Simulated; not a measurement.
# NaF (model cell, started as zinc blende): phonons and vibrational spectra, part 3 of 3

How does NaF (model cell, started as zinc blende) vibrate, and is this structure a minimum?

DFT PBEsol, scalar-relativistic, plane waves, PAW; PAW set soft_1.

So far. Step 3 (Relaxing to small forces for the phonons): The forces vanish by symmetry and the pressure is 0.000 GPa, within the tolerances set. The cell now holds 16.49 Å³/atom. Step 4 (Zone-centre response): Before it was imposed, the acoustic sum rule was missed by 5.2e-4 eV/Å² and the charge sum rule by 4.4e-5 e. Small misses are needed for a sound result but don't prove that mesh and cutoff are converged. The lowest optical mode is real, 279 cm⁻¹. The relaxed cell has a = 5.090 Å (conventional setting).

The structure was built from a prototype and need not be the compound's stable phase.

## 5. Phonons on a q mesh

Stability and thermal properties need the whole zone. Linear response on a 4×4×4 q mesh gives force constants as far as a supercell of that size would, and the tensors from the zone-centre run are typed in so that the long-range dipole term is interpolated apart.

Contents of input.yaml:

```yaml
crystal:
  lattice:
    - [0.0, 2.545237143, 2.545237143]
    - [2.545237143, 0.0, 2.545237143]
    - [2.545237143, 2.545237143, 0.0]
  atoms:
    - { symbol: Na, position: [0.0, 0.0, 0.0] }
    - { symbol: F, position: [0.25, 0.25, 0.25] }
kpoints:
  mp_grid: { grid: [8, 8, 8] }
hamiltonian:
  xc: pbesol
  pseudopotentials: { kind: paw, paw: { folder: soft_1 }, xc_functional: pbe }
scf:
  occupations: { method: fixed }
output:
  eigenvalues: true
phonons:
  method: dfpt
  qmesh: [4, 4, 4]
  temperatures: { t_max: 1000, t_step: 50 }
  qpath:
    path:
      - [[0.0, 0.0, 0.0], [-0.5, -0.5, 0.0], [-0.375, -0.375, 0.25]]
      - [[-0.375, 0.0, 0.375], [0.0, 0.0, 0.0], [0.0, 0.0, 0.5], [-0.5, -0.25, 0.25], [-0.5, -0.5, 0.0]]
    npoints: 10
  non_analytic_term:
    high_frequency_dielectric_tensor: [[1.7126, 0.0, 0.0], [0.0, 1.7126, 0.0], [0.0, 0.0, 1.7126]]
    born_effective_charges:
      - { species: Na, tensor: [[0.9729, 0.0, 0.0], [0.0, 0.9729, 0.0], [0.0, 0.0, 0.9729]] }
      - { species: F, tensor: [[-0.9729, 0.0, 0.0], [0.0, -0.9729, 0.0], [0.0, 0.0, -0.9729]] }
    source: "zone-centre run at this cell"
```

The run is started by

```
dft run input.yaml --threads 4 --pin off --max-ram 10240MiB --backend cpu --events-out ev --progress --plain --runs-dir out
```

Numbers of over 12 decimals in the logs are rounded to 6 here.

Log:

```text
Warning: phonons: the dynamical matrix that this run interpolates holds no multipole term above the dipole-dipole one, and a site of this crystal is no centre of inversion, so its interpolated transverse optical and acoustic branches and sound speeds can stay off near Gamma, and the density of states and the thermodynamics with them. What a run solves at a wave vector of phonons.qpoints, Gamma apart, where the deck admits one, is free of this, and under fd what a larger phonons.supercell samples
[...]
Crystal: 2 atoms, lattice volume = 32.977 Å³
Basis set: ecut = 420 eV, 645 PW (Γ), exchange–correlation on 50×50×50 points (8 copies of the dense FFT grid, shifted against one another)
Bands: 12, of which v1, the nominal top of the filled ones, is band 8 counted from 1 (7 counted from 0)
Symmetry: 24 space group operations
k-points: 29 of 512 (time reversal used)
[...]
SCF iter   1: F=—  HF=-2281.390583 eV  |F-HF|=—  |Δ(HF+E_count)|=         —  Δρ=1.82e-1  dr2=7.82e0  ethr=3.10e-3  ⟨swp⟩=4.9  Hψ=1947  notcnv=0  defer=53
[...]
SCF iter  10: F=-2278.717094 eV  HF=-2278.717094 eV  |F-HF|=9.09e-13  |Δ(HF+E_count)|=  4.91e-11  Δρ=3.77e-8  dr2=2.19e-13  ethr=1.00e-12  ⟨swp⟩=7.1  Hψ=2332  notcnv=0
SCF 1 converged in 10 iterations: F = -2278.717094 eV  dr2 = 2.19e-13
[...]
NSCF: frozen V_eff on 29 k-points
[...]
DFPT response loops at q = (0, 0, 0) (fractional): preconditioner auto → none (the input reference at scf.mixing.eps_inf says where Resta's filter doesn't serve); β = 0.50; Broyden in place of MSR1
[...]
SCF converged after 10 iterations
Free energy (F): -2278.717094 eV
[...]
Internal energy: -2278.717094 eV  (E = F + TS)
E sigma→0 (E₀):  -2278.717094 eV
Fermi energy:    -1.237912 eV
[...]
--- Band table (eV; the first three rows and the last of 29) ---
  k-point 0: bands = [... 4 lower, -19.8328, -1.2379, -1.2379, -1.2379, 4.2941, 17.8667, 17.8667, 17.8667]
  k-point 1: bands = [... 4 lower, -19.6459, -1.3968, -1.2434, -1.2434, 4.7113, 16.0205, 17.4755, 17.4755]
  k-point 2: bands = [... 4 lower, -19.4292, -1.7181, -1.2567, -1.2567, 5.7857, 13.4664, 16.6389, 16.6389]
  k-point 28: bands = [... 4 lower, -19.1045, -1.7139, -1.6916, -1.4327, 9.2542, 10.7307, 13.2079, 13.5232]
--- Phonons (Γ-DFPT): 2 representative perturbations + reference (Σ response iterations 7) ---
  ASR residual: 5.213e-4 → 0.000e0 eV/Å²; symmetrization residual: 1.533e-6 eV/Å²
  ASR residual per site (eV/Å²): 5.21e-4 2.81e-4
  Γ frequencies (cm⁻¹): 0.00 0.00 0.00 278.53 278.53 278.53
--- Phonons (arbitrary-q DFPT): 8 irreducible q on the 4×4×4 mesh ---
  q = [0.0000, 0.0000, 0.0000] (star 1, of the zone-centre solve; hermiticity 1.03e-6, symmetrization 4.64e-13): -0.00 0.00 0.00 278.53 278.53 278.53
  q = [0.0000, 0.0000, 0.2500] (star 8, 2 solved perturbations on 288 of 512 k-point pairs; hermiticity 6.81e-7, symmetrization 5.09e-13): 44.44 44.44 150.77 279.18 279.18 366.13
[...]
q = [0.0000, 0.2500, 0.2500] (star 6, 4 solved perturbations in 528 linear systems a pass and spin channel, the states on 164 of 512 k-point pairs; hermiticity 5.14e-7, symmetrization 4.54e-13): 81.00 81.00 137.43 281.16 281.16 363.89
[...]
sum rule: each row above includes the acoustic sum rule's correction from the zone centre's row sums; it moved no ω² by more than (2.48 cm⁻¹)²
  mesh force constants: q→R imaginary residual 1.55e-18; ASR residual 5.213e-4 → 0.000e0 eV/Å²; symmetrization residual 1.443e-15 eV/Å²
  interpolated dispersion: 63 rows × 6 modes
  density of states and harmonic sums: on the 24×24×24 q-mesh, interpolated from the force constants of a 4×4×4 supercell (with the dipole–dipole term of supplied tensors)
  largest difference from the sums on the solved wave vectors: F 8.89e-3 eV, S 1.29e-5 and C_V 4.00e-6 eV/K
  zero-point energy: 0.079790 eV/cell   skipped modes (ω ≤ 0): 3   left out of the sums: 3.62e-5 of the cell's modes: C_V's classical limit lies that fraction below 3 k_B per atom; for a crystal, a wire or a layer, F and S can be off by more, and a phonons.interpolated_qmesh denser along its periods is the remedy for the sampling
```

It took 39 s on 4 threads of Intel Xeon Platinum 8488C (Sapphire Rapids), shared host; peak memory 0.84 GiB; 2.4 min of CPU time.

This step gave:

```
sum-rule residual before enforcement                    : 5.21e-4 eV/Å²
lowest frequency on the path                            : 0 cm⁻¹
highest frequency on the path or at a solved wavevector : 396.1 cm⁻¹
mean frequency                                          : 214.5 cm⁻¹
Debye temperature (second moment)                       : 433 K
logarithmic mean frequency                              : 188.4 cm⁻¹
lowest mode on the q mesh (acoustic modes at Γ apart)   : 44.44 cm⁻¹
zero-point energy per atom                              : 39.89 meV
heat capacity at 300 K                                  : 22.56 J/(mol atoms K)
vibrational entropy at 300 K                            : 28.71 J/(mol atoms K)
```

Frequencies (cm⁻¹) solved at each irreducible wavevector; negative means imaginary. Frequencies by wavevector, by row:

| q in reciprocal lattice units | star | mode 1 | mode 2 | mode 3 | mode 4 | mode 5 | mode 6 |
| --- | --- | --- | --- | --- | --- | --- | --- |
| 0 0 0 | 1 | 0 | 0 | 0 | 278.5 | 278.5 | 278.5 |
| 0 0 0.25 | 8 | 44.4 | 44.4 | 150.8 | 279.2 | 279.2 | 366.1 |
| 0 0 -0.5 | 4 | 63 | 63 | 271.3 | 279.8 | 279.8 | 288.1 |
| 0 0.25 0.25 | 6 | 81 | 81 | 137.4 | 281.2 | 281.2 | 363.9 |
| 0 0.25 -0.5 | 24 | 95.7 | 142.8 | 221.7 | 280.8 | 284.6 | 299.9 |
| 0 0.25 -0.25 | 12 | 67.4 | 151.8 | 188.4 | 278.9 | 288 | 318.2 |
| 0 -0.5 -0.5 | 3 | 120 | 120 | 262.2 | 276.5 | 281.7 | 281.7 |
| 0.25 -0.5 -0.25 | 6 | 154 | 161.8 | 232.5 | 253.2 | 284.6 | 288.3 |

Interpolated from a 4×4×4 q mesh, with the LO-TO term (at Γ the limit along the path; where Γ stands inside the path, tables give the limit on arrival). The phonon branches at the labelled points (cm⁻¹):

| point | branch 1 | branch 2 | branch 3 | branch 4 | branch 5 | branch 6 |
| --- | --- | --- | --- | --- | --- | --- |
| Γ | 0 | 0 | 0 | 278 | 278 | 396 |
| halfway | 81 | 81 | 137 | 281 | 281 | 364 |
| X | 120 | 120 | 262 | 276 | 282 | 282 |
| halfway | 116 | 142 | 255 | 269 | 282 | 286 |
| U | 104 | 180 | 238 | 261 | 281 | 290 |
| jump to K | 104 | 180 | 238 | 261 | 281 | 290 |
| halfway | 47 | 114 | 151 | 279 | 284 | 352 |
| Γ | 0 | 0 | 0 | 278 | 278 | 396 |
| halfway | 44 | 44 | 151 | 279 | 279 | 366 |
| L | 63 | 63 | 271 | 280 | 280 | 288 |
| halfway | 93 | 137 | 251 | 274 | 281 | 288 |
| W | 154 | 162 | 232 | 253 | 285 | 288 |
| halfway | 136 | 139 | 249 | 264 | 284 | 287 |
| X | 120 | 120 | 262 | 276 | 282 | 282 |

The phonon branches as a text plot (rows in cm⁻¹):

```
    388 |****                     *********
    371 |    ***                 *         **
    355 |       *               *            *
    338 |        *             *              *
    322 |         **                           *
    305 |                    **                 *
    289 |      *******************               ****************
    272 |******      ****  ******************************     ***
    256 |            ******                     *    **  ********
    239 |           *    **                            *******
    223 |         **       *                   *
    206 |                   *                 *
    190 |        *         * **
    173 |                ** *  *             *          **
    157 |       *       *    ** *           *          *  ***
    140 |      *       *       *                      *  *  ***
    124 |           ****         *         *         *  *     ***
    107 |    **  ***    ***     *                   *  *
     91 |   *   *          **    ***      *          **
     74 |      *             **   **              ***
     58 |  * **                *    *    *   ******
     41 |   *                   **  *      **
     25 | **                      ** *  ***
      8 |**                         *****
         Γ           X  U|K            Γ         L        W     X
```

Tetrahedra on a 24×24×24 mesh, mean over bins of 5 cm-1. Interpolated from a 4×4×4 q mesh. The phonon density of states by wavenumber; read off at these points:

| wavenumber (cm⁻¹) | phonon density of states (1/cm⁻¹/cell) |
| --- | --- |
| 2 | 2.0e-5 |
| 12 | 5.4e-4 |
| 22 | 0.00184 |
| 32 | 0.0035 |
| 48 | 0.00703 |
| 58 | 0.0111 |
| 68 | 0.0183 |
| 78 | 0.0190 |
| 88 | 0.0197 |
| 98 | 0.0204 |
| 108 | 0.0210 |
| 118 | 0.0217 |
| 132 | 0.0150 |
| 142 | 0.0135 |
| 152 | 0.0127 |
| 162 | 0.0134 |
| 172 | 0.0116 |
| 182 | 0.00759 |
| 192 | 0.00622 |
| 208 | 0.00826 |
| 218 | 0.0103 |
| 228 | 0.0155 |
| 238 | 0.0137 |
| 248 | 0.00707 |
| 258 | 0.00695 |
| 268 | 0.0127 |
| 282 | 0.221 |
| 292 | 0.0374 |
| 302 | 0.0103 |
| 312 | 0.00867 |
| 322 | 0.00782 |
| 332 | 0.00713 |
| 342 | 0.00647 |
| 352 | 0.0058 |
| 368 | 0.00464 |
| 378 | 0.00369 |
| 388 | 0.00243 |
| 398 | 4.0e-5 |

The partial phonon density of states has structure finer than the step of the table below, so its rows give means over 20 cm⁻¹, whole bins alone (the curve runs from -10 to 416 cm⁻¹). Peaks (cm⁻¹: height): F 282.4: 0.102; Na 105.3: 0.0134, 231.4: 0.0133, 282.4: 0.0816.

Phonopy on the run's constants, 19x19x19 mesh, Gaussian sigma 3.0 cm-1. Interpolated from a 4×4×4 q mesh. Table of partial phonon density of states by wavenumber; means over each step; values in 1/cm⁻¹/cell:

| wavenumber (cm⁻¹) | F | Na |
| --- | --- | --- |
| 0 | 6.4e-5 | 7.6e-5 |
| 20 | 7.3e-4 | 8.9e-4 |
| 40 | 0.00238 | 0.00289 |
| 60 | 0.00601 | 0.00734 |
| 80 | 0.00853 | 0.0105 |
| 100 | 0.00917 | 0.0115 |
| 120 | 0.00833 | 0.0107 |
| 140 | 0.00606 | 0.00801 |
| 160 | 0.00558 | 0.00741 |
| 180 | 0.00385 | 0.00508 |
| 200 | 0.00306 | 0.00411 |
| 220 | 0.00431 | 0.00771 |
| 240 | 0.00316 | 0.00902 |
| 260 | 0.00574 | 0.00400 |
| 280 | 0.0577 | 0.0437 |
| 300 | 0.0120 | 0.00693 |
| 320 | 0.00470 | 0.00321 |
| 340 | 0.00376 | 0.00285 |
| 360 | 0.00292 | 0.00233 |
| 380 | 0.00185 | 0.00152 |
| 400 | 2.5e-4 | 2.1e-4 |

Second derivatives of the energy by pair, one row for each kind of neighbour of each atom listed. Each entry sums the pair over the periodic images of the supercell that the q mesh stands for, and in a polar crystal it holds the long-range dipole part too. Force constants by pair, by row:

| atom | neighbour | distance (Å) | third of the trace (eV/Å²) | along the pair's line (eV/Å²) |
| --- | --- | --- | --- | --- |
| Na1 | itself | 0 | 4.201 | – |
| Na1 | F | 2.204 | -0.9804 | -2.037 |
| Na1 | Na | 3.6 | -0.0368 | -0.4405 |
| Na1 | F | 4.221 | 0.0127 | 0.2268 |
| Na1 | Na | 5.09 | -0.0096 | -0.1198 |
| Na1 | F | 5.547 | 0.0235 | 0.1254 |
| Na1 | Na | 6.235 | -0.0173 | -0.0806 |
| Na1 | F | 6.613 | 0.0136 | 0.0576 |
| Na1 | F | 6.613 | 0.0104 | 0.0558 |
| F2 | itself | 0 | 4.083 | – |
| F2 | Na | 2.204 | -0.9804 | -2.037 |
| F2 | F | 3.6 | -0.0302 | -0.3944 |
| F2 | Na | 4.221 | 0.0127 | 0.2268 |
| F2 | F | 5.09 | -0.0082 | -0.1118 |
| F2 | Na | 5.547 | 0.0235 | 0.1254 |
| F2 | F | 6.235 | -0.015 | -0.077 |
| F2 | Na | 6.613 | 0.0136 | 0.0576 |
| F2 | Na | 6.613 | 0.0104 | 0.0558 |

Harmonic thermodynamic functions per atom, from the density of states. Interpolated from a 4×4×4 q mesh. Thermodynamic functions, by row:

| T (K) | F_vib (meV/atom) | S (J/mol-atom/K) | C_V (J/mol-atom/K) |
| --- | --- | --- | --- |
| 0 | 39.89 | 0 | 0 |
| 50 | 39.45 | 2.689 | 5.081 |
| 100 | 36.6 | 8.525 | 12.43 |
| 200 | 21.58 | 20.01 | 20.11 |
| 300 | -3.88 | 28.71 | 22.56 |
| 400 | -37.22 | 35.36 | 23.55 |
| 500 | -76.72 | 40.67 | 24.04 |
| 600 | -121.2 | 45.08 | 24.31 |
| 700 | -169.9 | 48.84 | 24.47 |
| 800 | -222.3 | 52.12 | 24.58 |
| 900 | -277.8 | 55.02 | 24.66 |
| 1000 | -336.2 | 57.62 | 24.71 |

Harmonic mean-square displacement, third of the trace. Interpolated from a 4×4×4 q mesh. Mean square displacements, by row:

| T (K) | Na1 U_eq (Å²) | F2 U_eq (Å²) |
| --- | --- | --- |
| 0 | 0.00501 | 0.00543 |
| 100 | 0.00981 | 0.01018 |
| 300 | 0.0254 | 0.0258 |
| 600 | 0.04994 | 0.05057 |

Symmetry leaves 8 wavevectors to solve. The lowest mode among them, the acoustic zeros apart, lies at q = (0, 0, 0.25) and is real, 44.4 cm⁻¹.

## 6. Summary of results

- space group after relaxation (within 0.01 Å): F-43m
- volume per atom: 16.5 Å³
- gap on the k-mesh: 5.53 eV
- highest optical mode at the zone centre (no LO-TO term): 279 cm⁻¹
- top of the zone-centre spectrum with the field: 396 cm⁻¹
- lowest optical zone-centre mode: 279 cm⁻¹
- mean high-frequency dielectric constant: 1.71
- mean static dielectric constant: 3.46
- largest Born charge (third of the trace): 0.973 e
- lowest mode on the q mesh (acoustic modes at Γ apart): 44.4 cm⁻¹
- highest frequency on the path or at a solved wavevector: 396 cm⁻¹
- zero-point energy per atom: 39.9 meV
- heat capacity at 300 K: 22.6 J/(mol atoms K)
- vibrational entropy at 300 K: 28.7 J/(mol atoms K)
- Debye temperature (second moment): 433 K
- imaginary modes on the 4×4×4 q mesh: none

What this shows: The structure is a minimum as far as tested: no mode is imaginary at the 8 irreducible wavevectors of the 4×4×4 mesh, and the softest away from the acoustic zeros lies at 44 cm⁻¹. Without the field, the optical modes at Γ form one degenerate level at 279 cm⁻¹. With the macroscopic field of the longitudinal modes the top of the zone-centre spectrum lies at 396 cm⁻¹, against 279 cm⁻¹ without it. Lattice motion raises the mean dielectric constant from 1.713 to 3.463. The strongest infrared line is at 278 cm⁻¹. Averaged over orientations, the strongest Raman line at 532 nm and 300 K is at 278 cm⁻¹, among the modes without the field; their longitudinal partners can be Raman active too. The program warns that the interpolation holds no quadrupole term, so branches close to Γ can be off in this crystal. The PAW files were made for PBE and serve the other functionals too. The starting cell was built on a prototype and not taken from a measurement, so the phase need not exist. These are harmonic frequencies at zero temperature: anharmonic shifts, linewidths and thermal expansion are left out.

[Logs are printed without paths, hosts, clocks, repeated set-up lines and the standing remarks that a program may print on its own settings, such as how far it seeks lower states.]

[Hosts, paths, dates, database ids (printed as entryN), source tags and the programs' standing remarks are cut or masked in the printed files.]
